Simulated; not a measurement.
# 2H-CrOSe bilayer (AA) in a perpendicular field

What dipole does a perpendicular field induce in the 2H-CrOSe bilayer (AA)? A positive field points along +c.

Method: plane-wave DFT, PBE-D3(BJ), built-in PAW, in the first sound run; inputs show where later runs differ.

## 1. Set-up

The cell holds 6 atoms: 2 Se, 2 Cr and 2 O. Cell: a = 2.927 Å, b = 2.927 Å, c = 26.475 Å, α = 90.0°, β = 90.0°, γ = 120.0°. Regions: layer 1: 2H-CrOSe, 3 atoms (1 Se, 1 Cr and 1 O); layer 2: 2H-CrOSe, 3 atoms (1 Se, 1 Cr and 1 O). Vacuum lies along c.

## 2. Relaxation

The starting cell is a guess, so the in-plane lattice and the atoms are relaxed first, with the slab cut off from its images along the normal. The program lengthens the vector along the normal by itself, so c and the volume that it reports differ from the typed ones.

File input.yaml:

```yaml
crystal:
  lattice:
    - [2.926782, 0.0, 0.0]
    - [-1.463391, 2.5346675633, 0.0]
    - [0.0, 0.0, 26.4749512747]
  atoms:
    - { symbol: Se, position: [0.3333333333, 0.6666666667, 0.3399439684] }
    - { symbol: Cr, position: [0.0, 0.0, 0.4080427357] }
    - { symbol: O, position: [0.3333333333, 0.6666666667, 0.4433426719] }
    - { symbol: Se, position: [0.3333333333, 0.6666666667, 0.5566573281] }
    - { symbol: Cr, position: [0.0, 0.0, 0.6247560954] }
    - { symbol: O, position: [0.3333333333, 0.6666666667, 0.6600560316] }
  periodic: [true, true, false]
kpoints:
  mp_grid: { grid: [12, 12, 1] }
hamiltonian:
  xc: pbe
  dispersion: d3bj
scf:
  occupations: { method: fermi_dirac, width: 0.05 }
  convergence: { dr2_threshold: 1.0e-09 }
relax:
  f_tol: 0.004
  max_steps: 90
  cell: {}
output:
  write_potential: true
  write_density: true
  volumetric_format: npy
```

The run is started by

```console
dft run input.yaml --threads 4 --pin off --max-ram 6144MiB --backend cpu --events-out ev --progress --plain --runs-dir out
```

Numbers of over 12 decimals in the logs are rounded to 6 here.

Log:

```text
Warning: crystal.periodic: the lattice vector that does not repeat stood 0.000° off the slab's normal, 26.475 Å along it as the deck builds it. The run solves the slab on a vector along the normal, 40.750 Å long, with every atom where it was (on the deck's vector they left 18.00 Å outside them, and the widest stretch free of ions among them is 3.00 Å). A fractional position that the run reports is one of the run's ce [...]
Warning: relax.cell: scf.convergence.dr2_threshold = 1e-9 eV is looser than the 1.75786146963e-10 eV advised for a relaxation that steers and ends on the stress (1e-10 eV for each atom of the cell: 6, times the square of relax.cell.stress_2d_tol = 0.05 N/m over 18.5 Å (the atoms' height at the walk's start and 5 Å past either face), 2.706e-2 GPa, over a crystal's default 0.05). What an SCF threshold leaves in a stress goes as its square root, and in the free energy as the threshold itself, and one threshold admits the most on a small cell: [figures from the program's tests cut] Set scf.convergence.dr2_threshold to 1.75786146963e-10 eV or tighter. [rest of the remark cut]
crystal.periodic: the lattice vector that does not repeat stood 0.000° off the slab's normal, 26.475 Å along it as the deck builds it. The run solves the slab on a vector along the normal, 40.750 Å long, with every atom where it was (on the deck's vector they left 18.00 Å outside them, and the widest stretch free of ions among them is 3.00 Å). A fractional position that the run reports is one of the run's cell, which [...]
Engine: dft, aarch64-unknown-linux-gnu
Pseudopotentials: kind: paw
Pseudopotential: Se, paw, valence charge 16, recommended cutoff 420 eV (normal), Se.paw
Pseudopotential: Cr, paw, valence charge 14, recommended cutoff 420 eV (normal), Cr.paw
Pseudopotential: O, paw, valence charge 6, recommended cutoff 420 eV (normal), O.paw
Functional definition: PBE
  parameter kappa = 0.804
  parameter beta = 0.066725
  exchange = pbe_x(kappa = kappa, mu = beta*pi^2/3)
  correlation = pbe_c(beta = beta)
Crystal: 6 atoms, lattice volume = 302.300 Å³
Basis set: ecut = 420 eV, 5873 PW (Γ), exchange–correlation on 40×40×576 points (8 copies of the dense FFT grid, shifted against one another)
Bands: 44, of which v1, the nominal top of the filled ones, is band 36 counted from 1 (35 counted from 0)
Symmetry: 6 space group operations
Space group: P3m1 (ITA 156), of the structure as read, at distance tolerance 6.7e-5 Å
k-points: 19 of 144 (time reversal used)
Non-local potential: Se, projectors of the file, l = 0: 2, l = 1: 2, l = 2: 3, l = 3: 1
Non-local potential: Cr, projectors of the file, l = 0: 3, l = 1: 2, l = 2: 3, l = 3: 1
Non-local potential: O, projectors of the file, l = 0: 2, l = 1: 2, l = 2: 1
PAW form: soft (Blöchl's): semilocal exchange-correlation on the pseudo side does not see the compensation charge
PAW one-centre angular grid: Se, 590 points (default); XC on 64 Gauss nodes
PAW one-centre angular grid: Cr, 590 points (default); XC on 64 Gauss nodes
PAW one-centre angular grid: O, 110 points (default); XC on 64 Gauss nodes
Initial density: superposition of atomic densities (neutral atoms: chi_scale 0, normalization atom), corrected by the library's trained network
Initial wavefunctions: pseudopotential atomic-orbital guess
Functional: x = pbe(κ = 0.804, μ = 0.219515), c = pbe(β = 0.066725)
SCF iter   1: F=—  HF=-18830.475735 eV  |F-HF|=—  |Δ(HF+E_count)|=         —  Δρ=1.22e-2  dr2=2.96e0  ethr=1.77e-3  ⟨swp⟩=14.1  Hψ=5130  notcnv=0
preconditioner: auto → LDOS  [metal: Δε(μ)=0.106 eV  Ē_g=8.142 eV  σ=0.050 eV  W_gap=0.49  n_scr=26 (ndim 8)  ℏωp=12.8 eV  f_vac=0.714  D(μ)=3.46/eV (n_scr^D=18)  β→1.0]
SCF iter   2: F=—  HF=-18830.798980 eV  |F-HF|=—  |Δ(HF+E_count)|=   3.23e-1  Δρ=3.64e-2  dr2=2.11e1  ethr=1.77e-3  ⟨swp⟩=3.1  Hψ=1451  notcnv=0  defer=14  recentre
SCF iter   3: F=—  HF=-18830.427412 eV  |F-HF|=—  |Δ(HF+E_count)|=   3.72e-1  Δρ=7.65e-3  dr2=1.02e0  ethr=1.77e-3  ⟨swp⟩=3.2  Hψ=1364  notcnv=0  defer=16
SCF iter   4: F=—  HF=-18830.420393 eV  |F-HF|=—  |Δ(HF+E_count)|=   7.02e-3  Δρ=2.31e-3  dr2=1.09e-1  ethr=1.42e-3  ⟨swp⟩=1.8  Hψ=1165  notcnv=0  defer=4
SCF iter   5: F=—  HF=-18830.417045 eV  |F-HF|=—  |Δ(HF+E_count)|=   3.35e-3  Δρ=1.11e-3  dr2=2.41e-2  ethr=1.51e-4  ⟨swp⟩=2.6  Hψ=1269  notcnv=0  defer=14
SCF iter   6: F=—  HF=-18830.417147 eV  |F-HF|=—  |Δ(HF+E_count)|=   1.02e-4  Δρ=3.59e-4  dr2=2.64e-3  ethr=3.34e-5  ⟨swp⟩=1.6  Hψ=876  notcnv=0  defer=14
SCF iter   7: F=—  HF=-18830.417151 eV  |F-HF|=—  |Δ(HF+E_count)|=   4.46e-6  Δρ=1.22e-4  dr2=1.92e-4  ethr=3.66e-6  ⟨swp⟩=1.8  Hψ=1008  notcnv=0  defer=14
SCF iter   8: F=—  HF=-18830.417165 eV  |F-HF|=—  |Δ(HF+E_count)|=   1.39e-5  Δρ=3.46e-5  dr2=6.58e-6  ethr=2.67e-7  ⟨swp⟩=2.2  Hψ=1166  notcnv=0  defer=14
SCF iter   9: F=—  HF=-18830.417317 eV  |F-HF|=—  |Δ(HF+E_count)|=   1.52e-4  Δρ=1.33e-5  dr2=4.86e-6  ethr=9.13e-9  ⟨swp⟩=3.3  Hψ=1662  notcnv=0  defer=14
SCF iter  10: F=—  HF=-18830.417317 eV  |F-HF|=—  |Δ(HF+E_count)|=   2.37e-8  Δρ=3.93e-6  dr2=2.19e-7  ethr=6.75e-9  ⟨swp⟩=1.7  Hψ=947  notcnv=0  defer=14
SCF iter  11: F=—  HF=-18830.417317 eV  |F-HF|=—  |Δ(HF+E_count)|=   4.14e-8  Δρ=1.34e-6  dr2=1.02e-8  ethr=3.04e-10  ⟨swp⟩=2.8  Hψ=1354  notcnv=0  defer=14
SCF iter  12: F=-18830.417317 eV  HF=-18830.417317 eV  |F-HF|=1.91e-8  |Δ(HF+E_count)|=   2.21e-8  Δρ=3.68e-7  dr2=3.98e-10  ethr=1.39e-12  ⟨swp⟩=10.6  Hψ=7368  notcnv=0
SCF 1 converged in 12 iterations: F = -18830.417317 eV  dr2 = 3.98e-10
  greatest PAW one-centre occupation: 1.000 electrons in one spin orbital (limit 2), on the Cr atom at site 4 (counted from 0), in its partial waves of l = 0
relax step   1: F+E_penalty+E_count = -18830.41731679 eV  Δ(F+E_penalty+E_count) = +0.000e0 eV  max|allowed force component| = 1.107e0 eV/Å  Δτ_max = 0.0000 Å  P = -2.779 N/m  Ω = 302.300 Å³  fix = [c, alpha, beta]  reactions: c -0.000 N/m  (12 SCF iters, accepted)
Crystal: 6 atoms, lattice volume = 297.818 Å³
Basis set: ecut = 420 eV, 5789 PW (Γ), exchange–correlation on 40×40×576 points (8 copies of the dense FFT grid, shifted against one another)
Initial density: handed on by an earlier stage of this run
Initial wavefunctions: those handed on with the density
iter 1 solved again at ethr=1.05e-3 eV; its pass at ethr=3.10e-3 eV (dr2=7.55e-1 eV) is discarded
SCF iter   1: F=—  HF=-18830.602029 eV  |F-HF|=—  |Δ(HF+E_count)|=         —  Δρ=1.58e-2  dr2=7.58e-1  ethr=1.05e-3  ⟨swp⟩=1.9  Hψ=5367  notcnv=0
[...]
relax step   5: F+E_penalty+E_count = -18830.51482734 eV  Δ(F+E_penalty+E_count) = -5.416e-3 eV  max|allowed force component| = 3.425e-2 eV/Å  Δτ_max = 0.0180 Å  P = +0.115 N/m  Ω = 296.917 Å³  energy of the carried Pulay correction = +3.051e-3 eV  fix = [c, alpha, beta]  reactions: c +0.000 N/m  (11 SCF iters, accepted)
relax step   6: F+E_penalty+E_count = -18830.51511643 eV  Δ(F+E_penalty+E_count) = -2.891e-4 eV  max|allowed force component| = 1.083e-2 eV/Å  Δτ_max = 0.0243 Å  P = +0.057 N/m  Ω = 297.009 Å³  energy of the carried Pulay correction = +2.999e-3 eV  fix = [c, alpha, beta]  reactions: c +0.000 N/m  (11 SCF iters, accepted)
relax step   7: F+E_penalty+E_count = -18830.51511985 eV  Δ(F+E_penalty+E_count) = -3.421e-6 eV  max|allowed force component| = 5.595e-3 eV/Å  Δτ_max = 0.0056 Å  P = -0.000 N/m  Ω = 297.083 Å³  energy of the carried Pulay correction = +2.956e-3 eV  fix = [c, alpha, beta]  reactions: c -0.000 N/m  (10 SCF iters, accepted)
relax step   8: F+E_penalty+E_count = -18830.51511891 eV  Δ(F+E_penalty+E_count) = +9.361e-7 eV  max|allowed force component| = 7.498e-4 eV/Å  Δτ_max = 0.0008 Å  P = +0.001 N/m  Ω = 297.088 Å³  energy of the carried Pulay correction = +2.953e-3 eV  fix = [c, alpha, beta]  reactions: c +0.000 N/m  (7 SCF iters, accepted)
relax step   9: F+E_penalty+E_count = -18830.51245955 eV  Δ(F+E_penalty+E_count) = +2.659e-3 eV  max|allowed force component| = 8.507e-4 eV/Å  Δτ_max = 0.0000 Å  P = -0.071 N/m  Ω = 297.088 Å³  fix = [c, alpha, beta]  reactions: c -0.000 N/m  stress off target by 7.09e-2 N/m on what of the cell is left free  SCF on the basis re-selected at this cell (its energy is not comparable with the rows above)  (7 SCF iters)
relax step  10: F+E_penalty+E_count = -18830.51252769 eV  Δ(F+E_penalty+E_count) = -6.815e-5 eV  max|allowed force component| = 6.487e-4 eV/Å  Δτ_max = 0.0002 Å  P = -0.004 N/m  Ω = 296.980 Å³  energy of the carried Pulay correction = +6.185e-5 eV  fix = [c, alpha, beta]  reactions: c -0.000 N/m  (7 SCF iters, accepted)
iter 1 solved again at ethr=1.26e-7 eV; its pass at ethr=3.10e-3 eV (dr2=9.10e-5 eV) is discarded
SCF iter   1: F=—  HF=-18830.512352 eV  |F-HF|=—  |Δ(HF+E_count)|=         —  Δρ=2.04e-6  dr2=1.40e-8  ethr=1.26e-7  ⟨swp⟩=6.5  Hψ=8865  notcnv=0
eigensolver tolerance schedule: the retry pair's looser diagonalisation over-reported the residual by 6508.72 of it (diagonalisation noise at 0.36 of the residual, at the tolerance the schedule requests for it); recorded, not acted on — ethr = c·dr2/N_el stays at c = 1.0e-1
preconditioner: auto → LDOS  [metal: Δε(μ)=0.055 eV  Ē_g=8.172 eV  σ=0.050 eV  W_gap=0.25  n_scr=26 (ndim 8)  ℏωp=12.9 eV  f_vac=0.713  D(μ)=2.24/eV (n_scr^D=14)  β→1.0]
SCF iter   2: F=—  HF=-18830.512477 eV  |F-HF|=—  |Δ(HF+E_count)|=   1.25e-4  Δρ=2.28e-6  dr2=2.97e-8  ethr=1.94e-11  ⟨swp⟩=5.9  Hψ=3109  notcnv=0
SCF iter   3: F=—  HF=-18830.512477 eV  |F-HF|=—  |Δ(HF+E_count)|=   1.62e-8  Δρ=1.07e-6  dr2=7.85e-9  ethr=1.94e-11  ⟨swp⟩=3.9  Hψ=1962  notcnv=0
SCF iter   4: F=—  HF=-18830.512477 eV  |F-HF|=—  |Δ(HF+E_count)|=   3.08e-9  Δρ=7.03e-7  dr2=2.10e-9  ethr=1.09e-11  ⟨swp⟩=1.6  Hψ=926  notcnv=0
SCF iter   5: F=—  HF=-18830.512477 eV  |F-HF|=—  |Δ(HF+E_count)|=  9.09e-11  Δρ=5.20e-7  dr2=1.30e-9  ethr=2.92e-12  ⟨swp⟩=2.3  Hψ=1193  notcnv=0
SCF iter   6: F=-18830.512477 eV  HF=-18830.512477 eV  |F-HF|=1.71e-10  |Δ(HF+E_count)|=  1.31e-10  Δρ=1.09e-7  dr2=1.11e-10  ethr=1.39e-12  ⟨swp⟩=14.1  Hψ=6400  notcnv=0
SCF 11 converged in 6 iterations: F = -18830.512477 eV  dr2 = 1.11e-10
relax step  11: F+E_penalty+E_count = -18830.51247712 eV  Δ(F+E_penalty+E_count) = +5.057e-5 eV  max|allowed force component| = 6.546e-4 eV/Å  Δτ_max = 0.0000 Å  P = -0.005 N/m  Ω = 296.980 Å³  fix = [c, alpha, beta]  reactions: c -0.000 N/m  stress off target by 5.03e-3 N/m on what of the cell is left free  SCF on the basis re-selected at this cell (its energy is not comparable with the rows above)  (6 SCF iters)
basis re-selected at this cell: Δ(F+E_penalty+E_count) = +5.057e-5 eV, ΔP = -0.001 N/m vs the last step (what re-selecting the basis moved, of the pressure what is left beyond the Pulay correction that the steps carried, after the strain that the cell walked since its last selection, with what the two solves' SCF thresholds leave and, on support functions, any second-order correction that the steps lacked; it is no m [...]
WARN: The output density's exchange-correlation potential varies sharply where the density is thin. Do not read a vacuum level from v_tot or v_xc, or from such a field of the output density. On a cell that repeats whose density bears no net charge and no dipole along the vacuum's axis use v_es (v_loc + v_h of the components); under efield.dipole_correction with no amplitude use v_es + v_field, which holds any externa [...]
SCF converged after 6 iterations
Free energy (F): -18830.512477 eV
Harris-Foulkes:  -18830.512477 eV  (|F-HF|=1.71e-10)
Internal energy: -18830.493064 eV  (E = F + TS)
E sigma→0 (E₀):  -18830.502771 eV
Entropy (-TS):   -0.019413 eV (-3.235 meV/atom)
Fermi energy:    -5.183457 eV
--- Per-component energies (eV) ---
  E_band       = -2411.142989
  E_kinetic    = 1273.837108
  E_local      = -432756.882153  (includes V_loc(G=0)·N_el)
  E_nonlocal   = -939.029206
  E_hartree    = 215430.720342
  E_xc         = -636.816157
  E_vxc        = -743.033903  (∫ρ·V_xc dr)
  E_paw        = -6525.608137  (= ΣΔE_a)
  E_vpaw       = -107.478336  (= ΣTr[D̂ρ^β])
  E_aug_tail   = 0.004557  (compensation charges beyond the density's cutoff)
  E_ewald      = 205324.788898
  E_disp       = -1.508316  (pairwise vdW)
  E_smearing   = -0.019413  (= −TS)
  E_closure    = -0.000000  (closes the sum)
  Σ components = -18830.512477   (vs F -18830.512477, Δ=0.00e0)
--- Forces (eV/Å), atoms counted from 1 ---
  atom   1  Se    -0.00000000    -0.00000000    -0.00013994
  atom   2  Cr     0.00000000     0.00000000    -0.00046270
  atom   3  O      0.00000000    -0.00000000     0.00058766
  atom   4  Se     0.00000000    -0.00000000    -0.00040479
  atom   5  Cr     0.00000000     0.00000000     0.00065495
  atom   6  O      0.00000000    -0.00000000    -0.00023339
  max |Σ_I F_I| component: 1.79e-6 eV/Å
--- 2D stress c σ (N/m, compression-positive) ---
       -0.005032      -0.000000      -0.000000
       -0.000000      -0.005032      -0.000000
       -0.000000      -0.000000      -0.000000
  P = ½ c Tr σ = -0.0050 N/m
--- Band table (eV; the first three rows and the last of 19) ---
  k-point 0: bands = [... 32 lower, -6.4810, -6.4810, -5.1811, -4.9238, -3.7877, -3.7877, -3.5196, -3.5196, ... 4 higher]
  k-point 1: bands = [... 32 lower, -6.6761, -6.5532, -5.2862, -5.0328, -3.8364, -3.7582, -3.5770, -3.4923, ... 4 higher]
  k-point 2: bands = [... 32 lower, -6.8844, -6.7034, -5.6354, -5.3849, -4.1845, -4.0156, -3.7809, -3.6521, ... 4 higher]
  k-point 18: bands = [... 32 lower, -8.0997, -7.5340, -6.4092, -6.2807, -5.2359, -5.1453, -4.1873, -3.9945, ... 4 higher]
  the weakly bound empty levels are not read free of the cell's end (no_gap_told)
--- Relaxed structure (9 steps of the walk, 8 accepted, 2 SCFs on fresh bases) ---
  F+E_penalty+E_count = -18830.51247712 eV   max|allowed force component| = 6.546e-4 eV/Å   (the final SCF, on the basis selected at the relaxed cell)
  cell:  # Å, volume = 296.9800 Å³
    - [2.900915, 0, 0]
    - [-1.450458, 2.512266, 0]
    - [0, 0, 40.749903]
  atoms:
    - { symbol: Se, position: [0.333333, 0.666667, 0.220475] }
    - { symbol: Cr, position: [-1.316334306276271e-18, -3.7007434155248955e-17, 0.262548] }
    - { symbol: O, position: [0.333333, 0.666667, 0.287566] }
    - { symbol: Se, position: [0.333333, 0.666667, 0.363463] }
    - { symbol: Cr, position: [0, -3.7007434155248924e-17, 0.405996] }
    - { symbol: O, position: [0.333333, 0.666667, 0.430341] }
```

Elapsed: 5.5 min, on 4 threads of Arm Neoverse N1, shared host; peak memory 0.73 GiB.

The steps of the relaxation:

| step | energy less that of the first step (eV) | largest force component (eV/Å) | volume (Å³) |
| --- | --- | --- | --- |
| 1 | 0.0000 | 1.1067 | 302.30 |
| 2 | -0.0651 | 0.6219 | 297.82 |
| 3 | -0.0921 | 0.2956 | 295.34 |
| 4 | -0.0855 | 0.5162 | 296.63 |
| 5 | -0.0975 | 0.0343 | 296.92 |
| 6 | -0.0978 | 0.0108 | 297.01 |
| 7 | -0.0978 | 0.0056 | 297.08 |
| 8 | -0.0978 | 0.0008 | 297.09 |
| 9* | -0.0951 | 0.0009 | 297.09 |
| 10 | -0.0952 | 0.0006 | 296.98 |
| 11* | -0.0952 | 0.0007 | 296.98 |

Relaxation steps marked * repeat the geometry before them on a plane-wave basis chosen anew for their cell, so energy and pressure can jump there. Relaxation step 4 was tried and not accepted.

The run keeps the 6 symmetry operations that it works with, so distortions that break them were not tested.

| cell as run | before | after | change |
| --- | --- | --- | --- |
| a (Å) | 2.927 | 2.901 | -0.9 % |
| b (Å) | 2.927 | 2.901 | -0.9 % |

The atoms that moved most (Å, along periodic axes as changes of fractional coordinates times the final cell, across vacuum about the mean position):

| atom | dx | dy | dz | length |
| --- | --- | --- | --- | --- |
| Cr2 | 0.000 | 0.000 | -0.104 | 0.104 |
| Se4 | 0.000 | 0.000 | 0.074 | 0.074 |
| O6 | 0.000 | 0.000 | 0.061 | 0.061 |
| O3 | 0.000 | 0.000 | -0.019 | 0.019 |
| Se1 | 0.000 | 0.000 | -0.016 | 0.016 |

The relaxed structure:

```xyz
6
Lattice="2.9009 0.0000 0.0000 -1.4505 2.5123 0.0000 0.0000 0.0000 40.7499" Properties=species:S:1:pos:R:3
Se    0.0000    1.6748    8.9844
Cr    0.0000    0.0000   10.6988
O     0.0000    1.6748   11.7183
Se    0.0000    1.6748   14.8111
Cr    0.0000    0.0000   16.5443
O     0.0000    1.6748   17.5364
```

Numbers from this step:

```
energy at zero smearing : -18830.5028 eV
```

The lattice constant a goes from 2.927 to 2.901 Å.

[end of part 1 of 4]

[Logs are printed without paths, hosts, clocks, repeated set-up lines and the standing remarks that a program may print on its own settings, such as how far it seeks lower states.]

[Hosts, paths, dates, database ids (printed as entryN), source tags and the programs' standing remarks are cut or masked in the printed files.]

[Maps of the electrostatic potential energy from the program leave out the sawtooth potential of an applied field or a dipole correction, so their vacuum need not be flat; planar profiles and work functions include it.]
